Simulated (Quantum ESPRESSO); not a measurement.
# Nickel: a ladder in the plane-wave cutoff

Two starts of Nickel are run at each rung of the plane-wave cutoff.

Main program and level: Quantum ESPRESSO 7.5; PBEsol; plane waves with GBRV 1.5 PBEsol potentials, no spin-orbit coupling (settings of the first rung).

## (1) Starting point

It takes space group Fm-3m (No. 225, cubic). Conventional cell: a = 3.524 Å, b = 3.524 Å, c = 3.524 Å, α = 90.00°, β = 90.00°, γ = 90.00°. Nearest to Ni lie 12 Ni at 2.49 Å.

The cell comes from the Crystallography Open Database.

## (2) Rung 1, start ferro +

Input file pw.in:

```
&CONTROL
  calculation = 'scf'
  prefix = 'pwscf'
  outdir = './tmp'
  pseudo_dir = './pseudo'
  disk_io = 'nowf'
  tprnfor = .true.
  tstress = .true.
/
&SYSTEM
  ibrav = 0
  celldm(1) = 8
  nat = 1
  ntyp = 1
  ecutwfc = 18
  ecutrho = 126
  nbnd = 15
  occupations = 'smearing'
  smearing = 'fd'
  degauss = 0.00367493
  nspin = 2
  starting_magnetization(1) = 0.0556
/
&ELECTRONS
  conv_thr = 2d-09
  electron_maxstep = 150
  mixing_beta = 0.3
/
ATOMIC_SPECIES
Ni     58.6934 ni_pbesol_v1.4.uspp.F.UPF
CELL_PARAMETERS alat
   0.0000000000000    0.4161968249241    0.4161968249241
   0.4161968249241    0.0000000000000    0.4161968249241
   0.4161968249241    0.4161968249241    0.0000000000000
ATOMIC_POSITIONS crystal
Ni      0.0000000000    0.0000000000    0.0000000000
K_POINTS automatic
14 14 14 0 0 0
```

On the command line:

```
$ OMP_NUM_THREADS=1 mpirun -n 2 pw.x -nk 2 -in pw.in > pw.out
```

What it wrote:

```text
Program PWSCF v.7.5 starts

     Message from routine setup:
     using ibrav=0 with symmetry is DISCOURAGED, use correct ibrav instead

     K-points division:     npool     =       2
     Subspace diagonalization in iterative solution of the eigenvalue problem:

     bravais-lattice index     =            0
     lattice parameter (alat)  =       8.0000  a.u.
     unit-cell volume          =      73.8238 (a.u.)^3
     number of atoms/cell      =            1
     number of atomic types    =            1
     number of electrons       =        18.00
     number of Kohn-Sham states=           15
     kinetic-energy cutoff     =      18.0000  Ry
     charge density cutoff     =     126.0000  Ry
     scf convergence threshold =      2.0E-09
     mixing beta               =       0.3000
     number of iterations used =            8  plain     mixing
     Exchange-correlation= SLA  PW   PSX  PSC
                           (   1   4  10   8   0   0   0)

     celldm(1)=   8.000000  celldm(2)=   0.000000  celldm(3)=   0.000000
     celldm(4)=   0.000000  celldm(5)=   0.000000  celldm(6)=   0.000000

     crystal axes: (cart. coord. in units of alat)
               a(1) = (   0.000000   0.416197   0.416197 )
               a(2) = (   0.416197   0.000000   0.416197 )
               a(3) = (   0.416197   0.416197   0.000000 )

     reciprocal axes: (cart. coord. in units 2 pi/alat)
               b(1) = ( -1.201355  1.201355  1.201355 )
               b(2) = (  1.201355 -1.201355  1.201355 )
               b(3) = (  1.201355  1.201355 -1.201355 )

     PseudoPot. # 1 for Ni read from file:
     ni_pbesol_v1.4.uspp.F.UPF
     Pseudo is Ultrasoft + core correction, Zval = 18.0

     atomic species   valence    mass     pseudopotential
     Ni               18.00    58.69340     Ni( 1.00)

     Starting magnetic structure
     atomic species   magnetization
     Ni              0.056

     48 Sym. Ops., with inversion, found

   Cartesian axes

     site n.     atom                  positions (alat units)
         1        Ni     tau(   1) = (   0.0000000   0.0000000   0.0000000  )

     number of k points=   104  Fermi-Dirac smearing, width (Ry)=  0.0037

     Number of k-points >= 100: set verbosity='high' to print them.

     Dense  grid:     1807 G-vectors     FFT dimensions: (  18,  18,  18)

     Smooth grid:      749 G-vectors     FFT dimensions: (  15,  15,  15)

     Check: negative core charge=   -0.000528
     Generating pointlists ...
     new r_m :   0.2428 (alat units)  1.9424 (a.u.) for type    1

     Initial potential from superposition of free atoms

     starting charge      16.0000, renormalised to      18.0000

     negative rho (up, down):  2.381E-04 2.130E-04
     Starting wfcs are   13 randomized atomic wfcs +    2 random wfcs

     Self-consistent Calculation

     iteration #  1     ecut=    18.00 Ry     beta= 0.30
     Davidson diagonalization with overlap
     ethr =  1.00E-02,  avg # of iterations =  4.3

     total energy              =    -331.60665365 Ry
     estimated scf accuracy    <      39.79980206 Ry

     total magnetization       =     0.14 Bohr mag/cell
     absolute magnetization    =     0.15 Bohr mag/cell

     iteration #  2     ecut=    18.00 Ry     beta= 0.30
     Davidson diagonalization with overlap
     ethr =  1.00E-02,  avg # of iterations =  2.1

     total energy              =    -336.33059964 Ry
     estimated scf accuracy    <       0.95161464 Ry

     total magnetization       =     0.61 Bohr mag/cell
     absolute magnetization    =     0.61 Bohr mag/cell

     [... further iterations left out ...]

     iteration # 11     ecut=    18.00 Ry     beta= 0.30
     Davidson diagonalization with overlap
     ethr =  1.16E-09,  avg # of iterations =  1.3

     total energy              =    -336.44729395 Ry
     estimated scf accuracy    <          5.4E-09 Ry

     total magnetization       =     0.00 Bohr mag/cell
     absolute magnetization    =     0.00 Bohr mag/cell

     iteration # 12     ecut=    18.00 Ry     beta= 0.30
     Davidson diagonalization with overlap
     ethr =  2.97E-11,  avg # of iterations =  1.9

     Magnetic moment per site  (integrated on atomic sphere of radius R)
     atom   1 (R=0.243)  charge= 16.9176  magn=  0.0003

     End of self-consistent calculation

     Number of k-points >= 100: set verbosity='high' to print the bands.

     the Fermi energy is    17.9944 ev

!    total energy              =    -336.44729631 Ry
     estimated scf accuracy    <          1.9E-09 Ry
     smearing contrib. (-TS)   =      -0.00067424 Ry
     internal energy E=F+TS    =    -336.44662207 Ry

     The total energy is F=E-TS. E is the sum of the following terms:
     one-electron contribution =    -175.64500800 Ry
     hartree contribution      =      95.95585259 Ry
     xc contribution           =     -33.68162501 Ry
     ewald contribution        =    -223.07584165 Ry

     total magnetization       =     0.00 Bohr mag/cell
     absolute magnetization    =     0.00 Bohr mag/cell

     convergence has been achieved in  12 iterations

     Forces acting on atoms (cartesian axes, Ry/au):

     atom    1 type  1   force =     0.00000000    0.00000000    0.00000000

     Total force =     0.000000     Total SCF correction =     0.000000

     Computing stress (Cartesian axis) and pressure

          total   stress  (Ry/bohr**3)                   (kbar)     P=   -46739.02
  -0.31772539  -0.00000000  -0.00000000       -46739.02       -0.00       -0.00
  -0.00000000  -0.31772539  -0.00000000           -0.00   -46739.02       -0.00
  -0.00000000  -0.00000000  -0.31772539           -0.00       -0.00   -46739.02

=------------------------------------------------------------------------------=
   JOB DONE.
=------------------------------------------------------------------------------=
```

Wall time 3.9 s (2 MPI ranks of Arm Neoverse V1, shared host); peak memory 0.1 GiB; 7.6 s of CPU time.

Spin moment in the atom's sphere by atom:

| atom | spin moment in the atom's sphere (μB) |
| --- | --- |
| Ni1 | 0.0003 |

Numbers from this step:

```
magnetization : 0 μB
final state   : non-magnetic
```

## (3) Rung 1, start antiferro q=(0,1/2,1/2) +-

The wavevector q is in fractions of the reciprocal vectors of the crystal's primitive cell, as the cells of these inputs are built from it; moments change sign between cells as cos(2π q·R).

Input file pw.in:

```
&CONTROL
  calculation = 'scf'
  prefix = 'pwscf'
  outdir = './tmp'
  pseudo_dir = './pseudo'
  disk_io = 'nowf'
  tprnfor = .true.
  tstress = .true.
/
&SYSTEM
  ibrav = 0
  celldm(1) = 8
  nat = 2
  ntyp = 2
  ecutwfc = 18
  ecutrho = 126
  nbnd = 25
  occupations = 'smearing'
  smearing = 'fd'
  degauss = 0.00367493
  nspin = 2
  starting_magnetization(1) = 0.0556
  starting_magnetization(2) = -0.0556
/
&ELECTRONS
  conv_thr = 4d-09
  electron_maxstep = 150
  mixing_beta = 0.3
/
ATOMIC_SPECIES
Ni1    58.6934 ni_pbesol_v1.4.uspp.F.UPF
Ni2    58.6934 ni_pbesol_v1.4.uspp.F.UPF
CELL_PARAMETERS alat
   0.0000000000000    0.4161968249241    0.4161968249241
   0.8323936498481    0.0000000000000    0.8323936498481
   0.8323936498481    0.4161968249241    0.4161968249241
ATOMIC_POSITIONS crystal
Ni1     0.0000000000    0.0000000000    0.0000000000
Ni2     0.0000000000    0.5000000000    0.0000000000
K_POINTS automatic
14 7 14 0 0 0
```

What it wrote:

```text
     [... lines left out ...]
Program PWSCF v.7.5 starts
     [... lines left out ...]
     number of atoms/cell      =            2
     [... lines left out ...]
     number of electrons       =        36.00
     number of Kohn-Sham states=           25
     kinetic-energy cutoff     =      18.0000  Ry
     charge density cutoff     =     126.0000  Ry
     scf convergence threshold =      4.0E-09
     [... lines left out ...]
     16 Sym. Ops., with inversion, found
     [... lines left out ...]
     number of k points=   144  Fermi-Dirac smearing, width (Ry)=  0.0037
     [... lines left out ...]
     iteration # 13     ecut=    18.00 Ry     beta= 0.30
     [... lines left out ...]
     Magnetic moment per site  (integrated on atomic sphere of radius R)
     atom   1 (R=0.243)  charge= 16.9162  magn=  0.0003
     atom   2 (R=0.243)  charge= 16.9162  magn= -0.0003
     [... lines left out ...]
     the Fermi energy is    17.9942 ev
!    total energy              =    -672.89472495 Ry
     estimated scf accuracy    <          1.1E-09 Ry
     smearing contrib. (-TS)   =      -0.00134882 Ry
     [... lines left out ...]
     total magnetization       =    -0.00 Bohr mag/cell
     absolute magnetization    =     0.00 Bohr mag/cell
     convergence has been achieved in  13 iterations
     [... lines left out ...]
     Total force =     0.000000     Total SCF correction =     0.000000
     [... lines left out ...]
          total   stress  (Ry/bohr**3)                   (kbar)     P=   -46740.37
     [... lines left out ...]
```

Run time: 22 s. Hardware: 2 MPI ranks; peak memory 0.13 GiB; 44 s of CPU time.

Spin moment in the atom's sphere by atom:

| atom | spin moment in the atom's sphere (μB) |
| --- | --- |
| Ni1 | 0.0003 |
| Ni2 | -0.0003 |

Read from the output:

```yaml
magnetization: 0 μB
final_state: non-magnetic
```

## (4) Rung 2, start ferro +

Input file pw.in:

```
&CONTROL
  calculation = 'scf'
  prefix = 'pwscf'
  outdir = './tmp'
  pseudo_dir = './pseudo'
  disk_io = 'nowf'
  tprnfor = .true.
  tstress = .true.
/
&SYSTEM
  ibrav = 0
  celldm(1) = 8
  nat = 1
  ntyp = 1
  ecutwfc = 24
  ecutrho = 168
  nbnd = 15
  occupations = 'smearing'
  smearing = 'fd'
  degauss = 0.00367493
  nspin = 2
  starting_magnetization(1) = 0.0556
/
&ELECTRONS
  conv_thr = 2d-09
  electron_maxstep = 150
  mixing_beta = 0.3
/
ATOMIC_SPECIES
Ni     58.6934 ni_pbesol_v1.4.uspp.F.UPF
CELL_PARAMETERS alat
   0.0000000000000    0.4161968249241    0.4161968249241
   0.4161968249241    0.0000000000000    0.4161968249241
   0.4161968249241    0.4161968249241    0.0000000000000
ATOMIC_POSITIONS crystal
Ni      0.0000000000    0.0000000000    0.0000000000
K_POINTS automatic
14 14 14 0 0 0
```

What it wrote:

```text
     [... lines left out ...]
Program PWSCF v.7.5 starts
     [... lines left out ...]
     number of atoms/cell      =            1
     [... lines left out ...]
     number of electrons       =        18.00
     number of Kohn-Sham states=           15
     kinetic-energy cutoff     =      24.0000  Ry
     charge density cutoff     =     168.0000  Ry
     scf convergence threshold =      2.0E-09
     [... lines left out ...]
     48 Sym. Ops., with inversion, found
     [... lines left out ...]
     number of k points=   104  Fermi-Dirac smearing, width (Ry)=  0.0037
     [... lines left out ...]
     iteration # 11     ecut=    24.00 Ry     beta= 0.30
     [... lines left out ...]
     Magnetic moment per site  (integrated on atomic sphere of radius R)
     atom   1 (R=0.243)  charge= 16.7103  magn=  0.7270
     [... lines left out ...]
     the Fermi energy is    17.4481 ev
!    total energy              =    -342.01150965 Ry
     estimated scf accuracy    <          1.9E-09 Ry
     smearing contrib. (-TS)   =      -0.00092496 Ry
     [... lines left out ...]
     total magnetization       =     0.69 Bohr mag/cell
     absolute magnetization    =     0.78 Bohr mag/cell
     convergence has been achieved in  11 iterations
     [... lines left out ...]
     Total force =     0.000000     Total SCF correction =     0.000000
     [... lines left out ...]
          total   stress  (Ry/bohr**3)                   (kbar)     P=   -10623.38
     [... lines left out ...]
```

Wall time 4.1 s (2 MPI ranks); peak memory 0.1 GiB; 8.1 s of CPU time.

Numbers from this step:

| Quantity | Value |
| --- | --- |
| magnetization | 0.693 μB |
| final state | ferromagnetic |
| largest moment | 0.7270 μB |

## (5) Rung 2, start antiferro q=(0,1/2,1/2) +-

Input file pw.in:

```
&CONTROL
  calculation = 'scf'
  prefix = 'pwscf'
  outdir = './tmp'
  pseudo_dir = './pseudo'
  disk_io = 'nowf'
  tprnfor = .true.
  tstress = .true.
/
&SYSTEM
  ibrav = 0
  celldm(1) = 8
  nat = 2
  ntyp = 2
  ecutwfc = 24
  ecutrho = 168
  nbnd = 25
  occupations = 'smearing'
  smearing = 'fd'
  degauss = 0.00367493
  nspin = 2
  starting_magnetization(1) = 0.0556
  starting_magnetization(2) = -0.0556
/
&ELECTRONS
  conv_thr = 4d-09
  electron_maxstep = 150
  mixing_beta = 0.3
/
ATOMIC_SPECIES
Ni1    58.6934 ni_pbesol_v1.4.uspp.F.UPF
Ni2    58.6934 ni_pbesol_v1.4.uspp.F.UPF
CELL_PARAMETERS alat
   0.0000000000000    0.4161968249241    0.4161968249241
   0.8323936498481    0.0000000000000    0.8323936498481
   0.8323936498481    0.4161968249241    0.4161968249241
ATOMIC_POSITIONS crystal
Ni1     0.0000000000    0.0000000000    0.0000000000
Ni2     0.0000000000    0.5000000000    0.0000000000
K_POINTS automatic
14 7 14 0 0 0
```

What it wrote:

```text
     [... lines left out ...]
Program PWSCF v.7.5 starts
     [... lines left out ...]
     number of atoms/cell      =            2
     [... lines left out ...]
     number of electrons       =        36.00
     number of Kohn-Sham states=           25
     kinetic-energy cutoff     =      24.0000  Ry
     charge density cutoff     =     168.0000  Ry
     scf convergence threshold =      4.0E-09
     [... lines left out ...]
     16 Sym. Ops., with inversion, found
     [... lines left out ...]
     number of k points=   144  Fermi-Dirac smearing, width (Ry)=  0.0037
     [... lines left out ...]
     iteration # 18     ecut=    24.00 Ry     beta= 0.30
     [... lines left out ...]
     Magnetic moment per site  (integrated on atomic sphere of radius R)
     atom   1 (R=0.243)  charge= 16.7139  magn=  0.0002
     atom   2 (R=0.243)  charge= 16.7138  magn= -0.0001
     [... lines left out ...]
     the Fermi energy is    17.2963 ev
!    total energy              =    -684.01686446 Ry
     estimated scf accuracy    <          1.7E-09 Ry
     smearing contrib. (-TS)   =      -0.00369298 Ry
     [... lines left out ...]
     total magnetization       =     0.00 Bohr mag/cell
     absolute magnetization    =     0.00 Bohr mag/cell
     convergence has been achieved in  18 iterations
     [... lines left out ...]
     Total force =     0.000000     Total SCF correction =     0.000000
     [... lines left out ...]
          total   stress  (Ry/bohr**3)                   (kbar)     P=   -10618.68
     [... lines left out ...]
```

The job ended after 39 s (2 MPI ranks; peak memory 0.15 GiB; 78 s of CPU time).

Numbers from this step:

* magnetization: 0 μB
* final state: non-magnetic
* largest moment: 0 μB

## (6) Rung 3, start ferro +

Input file pw.in:

```
&CONTROL
  calculation = 'scf'
  prefix = 'pwscf'
  outdir = './tmp'
  pseudo_dir = './pseudo'
  disk_io = 'nowf'
  tprnfor = .true.
  tstress = .true.
/
&SYSTEM
  ibrav = 0
  celldm(1) = 8
  nat = 1
  ntyp = 1
  ecutwfc = 32
  ecutrho = 224
  nbnd = 15
  occupations = 'smearing'
  smearing = 'fd'
  degauss = 0.00367493
  nspin = 2
  starting_magnetization(1) = 0.0556
/
&ELECTRONS
  conv_thr = 2d-09
  electron_maxstep = 150
  mixing_beta = 0.3
/
ATOMIC_SPECIES
Ni     58.6934 ni_pbesol_v1.4.uspp.F.UPF
CELL_PARAMETERS alat
   0.0000000000000    0.4161968249241    0.4161968249241
   0.4161968249241    0.0000000000000    0.4161968249241
   0.4161968249241    0.4161968249241    0.0000000000000
ATOMIC_POSITIONS crystal
Ni      0.0000000000    0.0000000000    0.0000000000
K_POINTS automatic
14 14 14 0 0 0
```

What it wrote:

```text
     [... lines left out ...]
Program PWSCF v.7.5 starts
     [... lines left out ...]
     number of atoms/cell      =            1
     [... lines left out ...]
     number of electrons       =        18.00
     number of Kohn-Sham states=           15
     kinetic-energy cutoff     =      32.0000  Ry
     charge density cutoff     =     224.0000  Ry
     scf convergence threshold =      2.0E-09
     [... lines left out ...]
     48 Sym. Ops., with inversion, found
     [... lines left out ...]
     number of k points=   104  Fermi-Dirac smearing, width (Ry)=  0.0037
     [... lines left out ...]
     iteration # 11     ecut=    32.00 Ry     beta= 0.30
     [... lines left out ...]
     Magnetic moment per site  (integrated on atomic sphere of radius R)
     atom   1 (R=0.243)  charge= 16.6996  magn=  0.7045
     [... lines left out ...]
     the Fermi energy is    17.5371 ev
!    total energy              =    -343.00552651 Ry
     estimated scf accuracy    <          1.7E-09 Ry
     smearing contrib. (-TS)   =      -0.00120988 Ry
     [... lines left out ...]
     total magnetization       =     0.66 Bohr mag/cell
     absolute magnetization    =     0.76 Bohr mag/cell
     convergence has been achieved in  11 iterations
     [... lines left out ...]
     Total force =     0.000000     Total SCF correction =     0.000000
     [... lines left out ...]
          total   stress  (Ry/bohr**3)                   (kbar)     P=    -1341.82
     [... lines left out ...]
```

Elapsed: 8.4 s, on 2 MPI ranks; peak memory 0.11 GiB; 17 s of CPU time.

This step gave:

| Item | Value |
| --- | --- |
| magnetization | 0.664 μB |
| final state | ferromagnetic |
| largest moment | 0.7045 μB |

## (7) Rung 3, start antiferro q=(0,1/2,1/2) +-

Input file pw.in:

```
&CONTROL
  calculation = 'scf'
  prefix = 'pwscf'
  outdir = './tmp'
  pseudo_dir = './pseudo'
  disk_io = 'nowf'
  tprnfor = .true.
  tstress = .true.
/
&SYSTEM
  ibrav = 0
  celldm(1) = 8
  nat = 2
  ntyp = 2
  ecutwfc = 32
  ecutrho = 224
  nbnd = 25
  occupations = 'smearing'
  smearing = 'fd'
  degauss = 0.00367493
  nspin = 2
  starting_magnetization(1) = 0.0556
  starting_magnetization(2) = -0.0556
/
&ELECTRONS
  conv_thr = 4d-09
  electron_maxstep = 150
  mixing_beta = 0.3
/
ATOMIC_SPECIES
Ni1    58.6934 ni_pbesol_v1.4.uspp.F.UPF
Ni2    58.6934 ni_pbesol_v1.4.uspp.F.UPF
CELL_PARAMETERS alat
   0.0000000000000    0.4161968249241    0.4161968249241
   0.8323936498481    0.0000000000000    0.8323936498481
   0.8323936498481    0.4161968249241    0.4161968249241
ATOMIC_POSITIONS crystal
Ni1     0.0000000000    0.0000000000    0.0000000000
Ni2     0.0000000000    0.5000000000    0.0000000000
K_POINTS automatic
14 7 14 0 0 0
```

What it wrote:

```text
     [... lines left out ...]
Program PWSCF v.7.5 starts
     [... lines left out ...]
     number of atoms/cell      =            2
     [... lines left out ...]
     number of electrons       =        36.00
     number of Kohn-Sham states=           25
     kinetic-energy cutoff     =      32.0000  Ry
     charge density cutoff     =     224.0000  Ry
     scf convergence threshold =      4.0E-09
     [... lines left out ...]
     16 Sym. Ops., with inversion, found
     [... lines left out ...]
     number of k points=   144  Fermi-Dirac smearing, width (Ry)=  0.0037
     [... lines left out ...]
     iteration # 21     ecut=    32.00 Ry     beta= 0.30
     [... lines left out ...]
     Magnetic moment per site  (integrated on atomic sphere of radius R)
     atom   1 (R=0.243)  charge= 16.7020  magn=  0.0005
     atom   2 (R=0.243)  charge= 16.7023  magn= -0.0004
     [... lines left out ...]
     the Fermi energy is    17.2981 ev
!    total energy              =    -686.00299492 Ry
     estimated scf accuracy    <          1.5E-09 Ry
     smearing contrib. (-TS)   =      -0.00473365 Ry
     [... lines left out ...]
     total magnetization       =     0.00 Bohr mag/cell
     absolute magnetization    =     0.00 Bohr mag/cell
     convergence has been achieved in  21 iterations
     [... lines left out ...]
     Total force =     0.000000     Total SCF correction =     0.000000
     [... lines left out ...]
          total   stress  (Ry/bohr**3)                   (kbar)     P=    -1355.98
     [... lines left out ...]
```

It took 1.7 min on 2 MPI ranks; peak memory 0.18 GiB.

Numbers from this step:

- magnetization: 0 μB
- final state: non-magnetic
- largest moment: 0 μB

(Continued in part 2 of 2.)

[Logs and program files are shortened in this print: banners, set-up blocks, solver, clock and traceback lines can be left out without a mark of their own.]

[Logs are printed without paths, hosts, clocks, repeated set-up lines and the standing remarks that a program may print on its own settings, such as how far it seeks lower states.]

[Hosts, paths, dates, database ids (printed as entryN), source tags and the programs' standing remarks are cut or masked in the printed files.]

[Where a cell is said to come from a database of computed structures, the database is the Materials Project.]
